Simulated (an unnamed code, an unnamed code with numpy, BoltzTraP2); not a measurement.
Records of electronic-structure calculations.

## What limits the mobility in Ba2SeS (invented, alpha-NaFeO2 type)

It takes space group R-3m (No. 166, trigonal). Conventional cell: a = 4.624 Å, b = 4.624 Å, c = 22.679 Å, α = 90.00°, β = 90.00°, γ = 120.00°. Nearest to S lie 6 Ba at 3.24 Å. Nearest to Se lie 6 Ba at 3.31 Å. Nearest to Ba lie 3 S at 3.24 Å and 3 Se at 3.31 Å. Farther neighbours and most contacts between anions are not listed.

```xyz
4
Lattice="2.3120 1.3348 7.5597 -2.3120 1.3348 7.5597 0.0000 -2.6697 7.5597" Properties=species:S:1:pos:R:3 pbc="T T T"
S     2.3120    1.3348    7.5597
Se    0.0000    0.0000   11.3396
Ba    0.0000    0.0000    5.7322
Ba    0.0000    0.0000   16.9469
```

```yaml
method: DFT PBE, scalar-relativistic, plane waves, PAW
program: the unnamed code and the unnamed code with numpy post-processing
settings_of_one_run: cutoff 420 eV, 9×9×9 k-mesh, fixed occupations
cost: 3 runs, 5.3 min in all on 2 threads of AMD EPYC 9R45, shared host (the runs of this entry)
notes: The structure was built from a prototype and need not be the compound’s stable phase. The continuum model cannot tell whether a carrier traps itself on a few atoms, as holes do in many halides and oxides. These are closed-form models on parabolic, isotropic bands, good for trends. They leave out intervalley, optical deformation and piezoelectric scattering, so where polar coupling is weak the mobilities can be several times too high, for holes up to ten times. Semilocal functionals usually give gaps that are too small, and light masses that are too light along with them. Spin–orbit coupling is left out, which can shift and split bands of the heavier elements. The structure was built on a prototype and is not known to exist; its stability against other structures was not tested.
electron_polaron: α = 2.21, binding 58.5 meV, Hellwarth mobility (polar modes) 26 cm²/Vs at 300 K
hole_polaron: α = 3.37, binding 91 meV, Hellwarth mobility (polar modes) 5.8 cm²/Vs at 300 K
electron_hydrogenic_level: 26.9 meV, effective-mass donor or acceptor, conductivity mass and static constant
electron_bohr_radius: 18 Å
```

Both carriers couple with intermediate strength, and form large polarons of raised mass. No relaxation-time mobility is given for the electron: the model takes no shear part into its acoustic potential for this edge.

[Launcher and loader lines and one remark on files are left out of these logs.]

[Logs are printed without paths, hosts, clocks, repeated set-up lines and the standing remarks that a program may print on its own settings, such as how far it seeks lower states.]

[Hosts, paths, dates, database ids (printed as entryN), source tags and the programs' standing remarks are cut or masked in the printed files.]
